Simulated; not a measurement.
Records of electronic-structure calculations.

Lattice dynamics of SiGe (model cell, started as layered BN type). Symmetry: P6_3/mmc, No. 194, hexagonal system. Conventional cell: a = 4.220 Å, b = 4.220 Å, c = 5.360 Å, α = 90.00°, β = 90.00°, γ = 120.00°. Nearest to Si lie 5 Ge at 2.44 to 2.68 Å. Nearest to Ge lie 5 Si at 2.44 to 2.68 Å. Farther neighbours are not listed. The calculation used DFT PBEsol, scalar-relativistic, plane waves, PAW, with cutoff 420 eV, 12×12×8 k-mesh, 2×2×1 q-mesh, Methfessel-Paxton occupations, smearing width 0.15 eV in one of its runs. The space group (within 0.01 Å) is P6_3/mmc, the volume per atom is 20.7 Å³ and the electronic character is no gap on this mesh. The highest optical mode at the zone centre (no LO-TO term) is 370 cm⁻¹, the lowest optical zone-centre mode is 60.8 cm⁻¹ and the lowest mode on the q mesh (acoustic modes at Γ apart) is 40.1 cm⁻¹. The imaginary modes on the 2×2×1 q mesh are none. It took 2 runs, 3.1 min in all on 4 threads of Arm Neoverse V2, shared host (the runs of this entry). The structure is a minimum as far as tested: no mode is imaginary at the 2 irreducible wavevectors of the 2×2×1 mesh, and the softest away from the acoustic zeros lies at 40 cm⁻¹. The optical modes at Γ span 61 to 370 cm⁻¹. The structure was built from a prototype and need not be the compound's stable phase. The q mesh is too sparse to interpolate, so only the solved wavevectors are given. With no gap, or one that is small against the smearing, the frequencies hang on the k mesh and the smearing, most of all near Kohn anomalies. The starting cell was built on a prototype and not taken from a measurement, so the phase need not exist. These are harmonic frequencies at zero temperature: anharmonic shifts, linewidths and thermal expansion are left out.

```xyz
4
Lattice="4.2201 0.0000 0.0000 -2.1100 3.6547 0.0000 0.0000 0.0000 5.3603" Properties=species:S:1:pos:R:3 pbc="T T T"
Si    0.0000    2.4365    1.3401
Si    2.1100    1.2182    4.0202
Ge    2.1100    1.2182    1.3401
Ge    0.0000    2.4365    4.0202
```

[Logs are printed without paths, hosts, clocks, repeated set-up lines and the standing remarks that a program may print on its own settings, such as how far it seeks lower states.]

[Hosts, paths, dates, database ids (printed as entryN), source tags and the programs' standing remarks are cut or masked in the printed files.]
